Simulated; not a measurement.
# Electron–phonon scattering in Zn-Ag-Ag-Zn stack of (111) layers

The plan: relax Zn-Ag-Ag-Zn stack of (111) layers, check its phonons, and, if the lattice is stable, compute its Eliashberg function and ρ(T).

Main program and level: unnamed code; DFT PBEsol, scalar-relativistic, plane waves, PAW; PAW set soft_1.

## 1. Set-up

The cell holds 4 atoms: 2 Zn and 2 Ag. Its edges and angles: a = 2.892 Å, b = 2.892 Å, c = 18.084 Å, α = 90.0°, β = 90.0°, γ = 120.0°. Vacuum lies along c.

## 2. Quick single point

A single point on a coarse mesh shows the starting pressure, whether the crystal is a metal and what a step costs.

input.yaml reads:

```yaml
crystal:
  lattice:
    - [2.89207, 0.0, 0.0]
    - [-1.44603, 2.5046, 0.0]
    - [0.0, 0.0, 18.08409]
  atoms:
    - { symbol: Zn, position: [0.0, 0.0, 0.30413478] }
    - { symbol: Ag, position: [0.33333333, 0.66666667, 0.43471159] }
    - { symbol: Ag, position: [0.66666667, 0.33333333, 0.56528841] }
    - { symbol: Zn, position: [0.0, 0.0, 0.69586522] }
  periodic: [true, true, false]
kpoints:
  mp_grid: { grid: [9, 9, 1] }
hamiltonian:
  xc: pbesol
  pseudopotentials: { kind: paw, paw: { folder: soft_1 }, xc_functional: pbe }
scf:
  occupations: { method: gaussian, width: 0.1 }
output:
  forces: true
  stress: true
  eigenvalues: true
```

On the command line:

```sh
$ dft run input.yaml --threads 4 --pin off --max-ram 12288MiB --backend cpu --events-out ev --progress --plain --runs-dir out
```

Numbers of over 12 decimals in the logs are rounded to 6 here.

Log:

```text
[the first part of the log is left out]
--- Per-component energies (eV) ---
  E_band       = -1544.289267
  E_kinetic    = 1224.152721
  E_local      = -330035.756419  (includes V_loc(G=0)·N_el)
  E_nonlocal   = 1707.778205
  E_hartree    = 163946.217490
  E_xc         = -468.298243
  E_vxc        = -500.016188  (∫ρ·V_xc dr)
  E_paw        = -11492.203632  (= ΣΔE_a)
  E_vpaw       = -1832.891991  (= ΣTr[D̂ρ^β])
  E_aug_tail   = 0.000280  (compensation charges beyond the density's cutoff)
  E_ewald      = 153510.488859
  E_core_change = 2.240192  (= ΣΔE_core)
  E_smearing   = -0.019951  (= −TS)
  E_closure    = 0.000000  (closes the sum)
  Σ components = -21605.400497   (vs F -21605.400497, Δ=0.00e0)
--- Forces (eV/Å), atoms counted from 1 ---
  atom   1  Zn    -0.00000000     0.00000000     0.40514852
  atom   2  Ag     0.00000000     0.00000000    -0.09393678
  atom   3  Ag    -0.00000000    -0.00000000     0.09393678
  atom   4  Zn     0.00000000     0.00000000    -0.40514852
  max |Σ_I F_I| component: 3.24e-17 eV/Å
--- 2D stress c σ (N/m, compression-positive) ---
       -7.821184       0.000000       0.000000
        0.000000      -7.821184       0.000000
        0.000000       0.000000       0.000000
  P = ½ c Tr σ = -7.8212 N/m
--- Band table (eV; the first three rows and the last of 12) ---
  k-point 0: bands = ["-96.2110", "-96.2026", "-59.7622", "-59.6812", "-59.6262", "-59.6262", "-59.6139", "-59.6139", "-12.3384", "-12.0139", "-11.6115", "-11.2991", "-11.2295", "-11.2295", "-11.2293", "-11.2293", "-10.9756", "-10.9756", "-10.9736", "-10.9736", "-10.2969", "-10.0289", "-8.9559", "-8.9559", "-8.8858", "-8.8858", "-8.7560", "-8.0676", "-8.0676", "-7.6152", "-7.6152", "-6.4291", "-4.9425", "-0.9783 (-0.9787°)", "-0.3449 (-0.3542°)", "0.3265", "0.7087", "1.3441"]
  k-point 1: bands = ["-96.2095", "-96.2015", "-59.7588", "-59.6830", "-59.6392", "-59.6303", "-59.6281", "-59.6171", "-12.0419", "-11.7975", "-11.5120", "-11.2611", "-11.2548", "-11.1997", "-11.1763", "-11.1759", "-11.0156", "-10.9992", "-10.9850", "-10.9829", "-10.1553", "-9.8574", "-9.0577", "-8.9519", "-8.8958", "-8.7883", "-8.7407", "-8.1908", "-8.1121", "-7.6103", "-7.5866", "-6.0826", "-4.3620", "-0.7433 (-0.7436°)", "-0.0381 (-0.0479°)", "0.6020", "1.0092", "1.6172"]
  k-point 2: bands = ["-96.2055", "-96.1988", "-59.7502", "-59.6945", "-59.6666", "-59.6624", "-59.6407", "-59.6253", "-11.5550", "-11.5269", "-11.3344", "-11.2612", "-11.2477", "-11.2258", "-11.0412", "-11.0399", "-11.0061", "-11.0046", "-10.8394", "-10.5979", "-9.9274", "-9.6226", "-9.2334", "-9.1284", "-8.7024", "-8.5244", "-8.3219", "-8.2727", "-8.0522", "-7.6091", "-7.1873", "-5.1768", "-3.0141", "-0.0294 (-0.0296°)", "0.8744 (0.8633°)", "1.4391", "1.9048", "2.4490"]
  k-point 11: bands = ["-96.1941", "-96.1941", "-59.7290", "-59.7290", "-59.7188", "-59.6956", "-59.6834", "-59.6834", "-11.3234", "-11.3234", "-11.3081", "-11.3081", "-11.1714", "-11.1714", "-11.1669", "-11.1669", "-11.1434", "-11.1303", "-9.7642", "-9.4982", "-9.4982", "-9.0531", "-8.8952", "-8.8587", "-8.8587", "-8.1214", "-7.7962", "-7.7962", "-3.0309", "-2.6654", "-2.6355", "-2.6355", "-2.3866", "-2.3866", "-0.0584", "0.1807", "0.1807", "1.2731"]
  ° read free of the cell's end (the report's vacuum.weakly_bound_levels)
```

Run time: 3.7 s. Hardware: 4 threads of Arm Neoverse V1, shared host; peak memory 0.66 GiB.

Numbers from this step:

| Quantity | Value |
| --- | --- |
| metallic on mesh | yes |
| gap on the k-mesh | 0 eV |

## 3. Relaxing cell and atoms

Lattice constant and positions set the bands and the force constants, so the cell is relaxed first.

Edit input.yaml of step 2 so:

```diff
@@ -12,3 +12,3 @@
 kpoints:
-  mp_grid: { grid: [9, 9, 1] }
+  mp_grid: { grid: [12, 12, 1] }
 hamiltonian:
@@ -22 +22,6 @@
   eigenvalues: true
+relax:
+  adjacent_minimum: "off"
+  f_tol: 0.005
+  max_steps: 80
+  cell: { stress_2d_tol: 0.02 }
```

Log:

```text
Warning: crystal.periodic: the lattice vector that does not repeat stood 0.000° off the slab's normal, 18.084 Å along it as the deck builds it. The run solves the slab on a vector along the normal, 37.968 Å long, with every atom where it was (on the deck's vector they left 11.00 Å outside them, and the widest stretch free of ions among them is 2.36 Å). A fractional position that the run reports is one of the run's ce [...]
crystal.periodic: the lattice vector that does not repeat stood 0.000° off the slab's normal, 18.084 Å along it as the deck builds it. The run solves the slab on a vector along the normal, 37.968 Å long, with every atom where it was (on the deck's vector they left 11.00 Å outside them, and the widest stretch free of ions among them is 2.36 Å). A fractional position that the run reports is one of the run's cell, which [...]
[...]
Crystal: 4 atoms, lattice volume = 275.022 Å³
Basis set: ecut = 420 eV, 5371 PW (Γ), exchange–correlation on 40×40×512 points (8 copies of the dense FFT grid, shifted against one another)
Bands: 38, of which v1, the nominal top of the filled ones, is band 31 counted from 1 (30 counted from 0)
Symmetry: 12 space group operations
[...]
k-points: 19 of 144
[...]
SCF iter   1: F=—  HF=-21606.249891 eV  |F-HF|=—  |Δ(HF+E_count)|=         —  Δρ=3.17e-2  dr2=3.03e0  ethr=3.10e-3  ⟨swp⟩=17.4  Hψ=5774  notcnv=0  defer=6
[...]
SCF iter  12: F=-21605.413191 eV  HF=-21605.413191 eV  |F-HF|=7.79e-10  |Δ(HF+E_count)|=   3.26e-9  Δρ=1.24e-7  dr2=5.47e-11  ethr=1.50e-12  ⟨swp⟩=4.4  Hψ=2731  notcnv=0
SCF 1 converged in 12 iterations: F = -21605.413191 eV  dr2 = 5.47e-11
[...]
relax step   1: F+E_penalty+E_count = -21605.41319134 eV  Δ(F+E_penalty+E_count) = +0.000e0 eV  max|allowed force component| = 3.432e-1 eV/Å  Δτ_max = 0.0000 Å  P = -8.747 N/m  Ω = 275.022 Å³  fix = [c, alpha, beta]  reactions: c -0.000 N/m  (12 SCF iters, dr2 threshold 1.00e-7 eV, accepted)
Crystal: 4 atoms, lattice volume = 251.860 Å³
Basis set: ecut = 420 eV, 4939 PW (Γ), exchange–correlation on 40×40×512 points (8 copies of the dense FFT grid, shifted against one another)
[...]
iter 1 solved again at ethr=2.32e-4 eV; its pass at ethr=3.10e-3 eV (dr2=1.44e-1 eV) is discarded
[...]
SCF iter  11: F=-21605.611530 eV  HF=-21605.611530 eV  |F-HF|=3.32e-9  |Δ(HF+E_count)|=   2.14e-8  Δρ=3.69e-7  dr2=4.83e-10  ethr=2.61e-11  ⟨swp⟩=5.6  Hψ=2905  notcnv=0
SCF 2 converged in 11 iterations: F = -21605.611530 eV  dr2 = 4.83e-10
relax step   2: F+E_penalty+E_count = -21605.61153040 eV  Δ(F+E_penalty+E_count) = -1.983e-1 eV  max|allowed force component| = 2.217e-1 eV/Å  Δτ_max = 0.1530 Å  P = +1.323 N/m  Ω = 251.860 Å³  energy of the carried Pulay correction = +3.116e-3 eV  fix = [c, alpha, beta]  reactions: c +0.000 N/m  (11 SCF iters, dr2 threshold 4.00e-7 eV, accepted)
Crystal: 4 atoms, lattice volume = 252.606 Å³
Basis set: ecut = 420 eV, 4951 PW (Γ), exchange–correlation on 40×40×512 points (8 copies of the dense FFT grid, shifted against one another)
[...]
SCF iter   9: F=-21605.641853 eV  HF=-21605.641853 eV  |F-HF|=2.10e-8  |Δ(HF+E_count)|=   7.97e-8  Δρ=4.64e-6  dr2=2.97e-8  ethr=2.64e-10  ⟨swp⟩=5.8  Hψ=3458  notcnv=0
SCF 3 converged in 9 iterations: F = -21605.641853 eV  dr2 = 2.97e-8
relax step   3: F+E_penalty+E_count = -21605.64185342 eV  Δ(F+E_penalty+E_count) = -3.032e-2 eV  max|allowed force component| = 8.791e-2 eV/Å  Δτ_max = 0.1088 Å  P = -1.533 N/m  Ω = 252.606 Å³  energy of the carried Pulay correction = +3.011e-3 eV  fix = [c, alpha, beta]  reactions: c -0.000 N/m  (9 SCF iters, dr2 threshold 4.00e-7 eV, accepted)
[...]
relax step   4: F+E_penalty+E_count = -21605.66057968 eV  Δ(F+E_penalty+E_count) = -1.873e-2 eV  max|allowed force component| = 8.700e-2 eV/Å  Δτ_max = 0.0912 Å  P = -1.154 N/m  Ω = 247.803 Å³  energy of the carried Pulay correction = +3.693e-3 eV  fix = [c, alpha, beta]  reactions: c -0.000 N/m  (8 SCF iters, dr2 threshold 4.00e-7 eV, accepted)
[...]
relax step   5: F+E_penalty+E_count = -21605.66446321 eV  Δ(F+E_penalty+E_count) = -3.884e-3 eV  max|allowed force component| = 1.456e-2 eV/Å  Δτ_max = 0.0266 Å  P = +0.423 N/m  Ω = 244.219 Å³  energy of the carried Pulay correction = +4.210e-3 eV  fix = [c, alpha, beta]  reactions: c +0.000 N/m  (9 SCF iters, dr2 threshold 4.00e-7 eV, accepted)
[...]
relax step   6: F+E_penalty+E_count = -21605.66466493 eV  Δ(F+E_penalty+E_count) = -2.017e-4 eV  max|allowed force component| = 1.504e-2 eV/Å  Δτ_max = 0.0089 Å  P = +0.044 N/m  Ω = 245.105 Å³  energy of the carried Pulay correction = +4.081e-3 eV  fix = [c, alpha, beta]  reactions: c +0.000 N/m  (6 SCF iters, dr2 threshold 1.53e-7 eV, accepted)
[...]
relax step   7: F+E_penalty+E_count = -21605.66469535 eV  Δ(F+E_penalty+E_count) = -3.043e-5 eV  max|allowed force component| = 5.641e-4 eV/Å  Δτ_max = 0.0026 Å  P = -0.001 N/m  Ω = 245.143 Å³  energy of the carried Pulay correction = +4.076e-3 eV  fix = [c, alpha, beta]  reactions: c -0.000 N/m  (7 SCF iters, dr2 threshold 1.41e-8 eV, accepted)
[...]
SCF iter  10: F=-21605.660338 eV  HF=-21605.660338 eV  |F-HF|=3.49e-10  |Δ(HF+E_count)|=  2.26e-10  Δρ=1.17e-8  dr2=3.00e-13  ethr=1.00e-12  ⟨swp⟩=14.5  Hψ=5852  notcnv=0
SCF 8 converged in 10 iterations: F = -21605.660338 eV  dr2 = 3.00e-13
relax step   8: F+E_penalty+E_count = -21605.66033781 eV  Δ(F+E_penalty+E_count) = +4.358e-3 eV  max|allowed force component| = 4.199e-4 eV/Å  Δτ_max = 0.0000 Å  P = +0.005 N/m  Ω = 245.143 Å³  fix = [c, alpha, beta]  reactions: c +0.000 N/m  stress off target by 5.06e-3 N/m on what of the cell is left free  SCF on the basis re-selected at this cell (its energy is not comparable with the rows above)  (10 SCF iters)
basis re-selected at this cell: Δ(F+E_penalty+E_count) = +4.358e-3 eV, ΔP = +0.007 N/m vs the last step (what re-selecting the basis moved, of the pressure what is left beyond the Pulay correction that the steps carried, after the strain that the cell walked since its last selection, with what the two solves' SCF thresholds leave and, on support functions, any second-order correction that the steps lacked; it is no m [...]
SCF converged after 10 iterations
Free energy (F): -21605.660338 eV
[...]
Internal energy: -21605.647933 eV  (E = F + TS)
E sigma→0 (E₀):  -21605.654135 eV
Entropy (-TS):   -0.012405 eV (-3.101 meV/atom)
Fermi energy:    -4.547063 eV
[...]
--- Forces (eV/Å), atoms counted from 1 ---
  atom   1  Zn     0.00000000     0.00000000     0.00014718
  atom   2  Ag     0.00000000    -0.00000000     0.00041994
  atom   3  Ag    -0.00000000     0.00000000    -0.00041994
  atom   4  Zn    -0.00000000    -0.00000000    -0.00014718
  max |Σ_I F_I| component: 3.47e-18 eV/Å
--- 2D stress c σ (N/m, compression-positive) ---
        0.005057      -0.000000       0.000000
        0.000000       0.005057       0.000000
        0.000000       0.000000       0.000000
  P = ½ c Tr σ = 0.0051 N/m
--- Band table (eV; the first three rows and the last of 19) ---
  k-point 0: bands = [... 27 lower, -8.4133, -8.4133, -8.0566, -8.0566, -7.2295, -5.8578, -1.4661 (-1.4661°), -0.5306 (-0.5348°), ... 3 higher]
  k-point 1: bands = [... 27 lower, -8.5529, -8.4567, -8.1383, -8.0630, -6.9902, -5.4254, -1.3329 (-1.3329°), -0.3372 (-0.3415°), ... 3 higher]
  k-point 2: bands = [... 27 lower, -8.7899, -8.5565, -8.0873, -8.0778, -6.3949, -4.4197, -0.9241 (-0.9241°), 0.2400 (0.2353°), ... 3 higher]
  k-point 18: bands = [... 27 lower, -8.3624, -2.6614, -2.6614, -2.5480, -2.4612, -2.4612, -2.1898, 0.3981, ... 3 higher]
  ° read free of the cell's end (the report's vacuum.weakly_bound_levels)
  °? not known for the slab's own: over its row's bound_up_to_ev there, or no deeper under its free states than its continued_xc_part_ev in size
--- Relaxed structure (7 steps of the walk, 7 accepted, 1 SCFs on fresh bases) ---
  F+E_penalty+E_count = -21605.66033781 eV   max|allowed force component| = 4.199e-4 eV/Å   (the final SCF, on the basis selected at the relaxed cell)
  cell:  # Å, volume = 245.1432 Å³
    - [2.730453, -2.725434937648976e-6, 0]
    - [-1.365224, 2.364643, 0]
    - [0, 0, 37.968177]
  atoms:
    - { symbol: Zn, position: [-4.908898740764445e-19, 4.908932688166771e-19, 0.143108] }
    - { symbol: Ag, position: [0.333333, 0.666667, 0.205473] }
    - { symbol: Ag, position: [0.666667, 0.333333, 0.270823] }
    - { symbol: Zn, position: [4.908898740764428e-19, -4.908932688166761e-19, 0.333188] }
```

Wall time 36 s (4 threads); peak memory 0.69 GiB.

The steps of the relaxation:

| step | energy less that of the first step (eV) | largest force component (eV/Å) | volume (Å³) |
| --- | --- | --- | --- |
| 1 | 0.0000 | 0.3432 | 275.02 |
| 2 | -0.1983 | 0.2217 | 251.86 |
| 3 | -0.2287 | 0.0879 | 252.61 |
| 4 | -0.2474 | 0.0870 | 247.80 |
| 5 | -0.2513 | 0.0146 | 244.22 |
| 6 | -0.2515 | 0.0150 | 245.10 |
| 7 | -0.2515 | 0.0006 | 245.14 |
| 8* | -0.2471 | 0.0004 | 245.14 |

Relaxation steps marked * repeat the geometry before them on a plane-wave basis chosen anew for their cell, so energy and pressure can jump there.

Forces are held to the 12 operations that the run works with; a distortion that breaks them can't arise in this run.

| cell as run | before | after | change |
| --- | --- | --- | --- |
| a (Å) | 2.892 | 2.730 | -5.6 % |
| b (Å) | 2.892 | 2.730 | -5.6 % |

The atoms that moved most (Å, along periodic axes as changes of fractional coordinates times the final cell, across vacuum about the mean position):

| atom | dx | dy | dz | length |
| --- | --- | --- | --- | --- |
| Zn4 | 0.000 | 0.000 | 0.066 | 0.066 |
| Zn1 | 0.000 | 0.000 | -0.066 | 0.066 |
| Ag2 | 0.000 | 0.000 | -0.060 | 0.060 |
| Ag3 | 0.000 | 0.000 | 0.060 | 0.060 |

The relaxed structure:

```xyz
4
Lattice="2.7305 0.0000 0.0000 -1.3652 2.3646 0.0000 0.0000 0.0000 37.9682" Properties=species:S:1:pos:R:3
Zn    0.0000    0.0000    5.4336
Ag    0.0000    1.5764    7.8014
Ag    1.3652    0.7882   10.2827
Zn    0.0000    0.0000   12.6505
```

The relaxation ends with a largest force component of 4.2e-4 eV/Å.

## 4. Tight relaxation

Phonons are second derivatives about the minimum, so the remaining forces must be small: the thresholds are tightened.

input.yaml, the sections that differ from step 3:

```yaml
crystal:
  lattice:
    - [2.7304530573, -2.7254e-06, 0.0]
    - [-1.3652241683, 2.3646430741, 0.0]
    - [0.0, 0.0, 37.9681770654]
  atoms:
    - { symbol: Zn, position: [0.0, 0.0, 0.1431081442] }
    - { symbol: Ag, position: [0.3333333333, 0.6666666667, 0.2054725597] }
    - { symbol: Ag, position: [0.6666666667, 0.3333333333, 0.2708234176] }
    - { symbol: Zn, position: [0.0, 0.0, 0.333187833] }
  periodic: [true, true, false]
scf:
  occupations: { method: methfessel_paxton, width: 0.2 }
relax:
  adjacent_minimum: "off"
  f_tol: 0.001
  max_steps: 60
  cell: { stress_2d_tol: 0.002 }
# kpoints, hamiltonian, output: as in step 3
```

Log:

```text
[the first part of the log is left out]
  E_core_change = 2.240192  (= ΣΔE_core)
  E_smearing   = -0.006992  (= −TS)
  E_closure    = 0.000000  (closes the sum)
  Σ components = -21605.656052   (vs F -21605.656052, Δ=0.00e0)
[...]
--- 2D stress c σ (N/m, compression-positive) ---
        0.000387      -0.000000      -0.000000
        0.000000       0.000387      -0.000000
       -0.000000      -0.000000       0.000000
  P = ½ c Tr σ = 0.0004 N/m
--- Band table (eV; the first three rows and the last of 19) ---
[...]
° read free of the cell's end (the report's vacuum.weakly_bound_levels)
[...]
--- Relaxed structure (4 steps of the walk, 4 accepted, 1 SCFs on fresh bases) ---
[...]
cell:  # Å, volume = 244.9121 Å³
    - [2.729166, -2.724163845335517e-6, 0]
    - [-1.364581, 2.363528, 0]
    - [0, 0, 37.9681770654]
  atoms:
    - { symbol: Zn, position: [0, 0, 0.143008] }
    - { symbol: Ag, position: [0.333333, 0.666667, 0.205445] }
    - { symbol: Ag, position: [0.666667, 0.333333, 0.270851] }
    - { symbol: Zn, position: [0, 0, 0.333288] }
```

The job ended after 22 s (4 threads; peak memory 0.7 GiB; 84 s of CPU time).

Little changed from the start: no atom moved by 0.005 Å and no cell edge by 0.1 %.

(Continued in part 2 of 4.)

[Logs are printed without paths, hosts, clocks, repeated set-up lines and the standing remarks that a program may print on its own settings, such as how far it seeks lower states.]

[Hosts, paths, dates, database ids (printed as entryN), source tags and the programs' standing remarks are cut or masked in the printed files.]
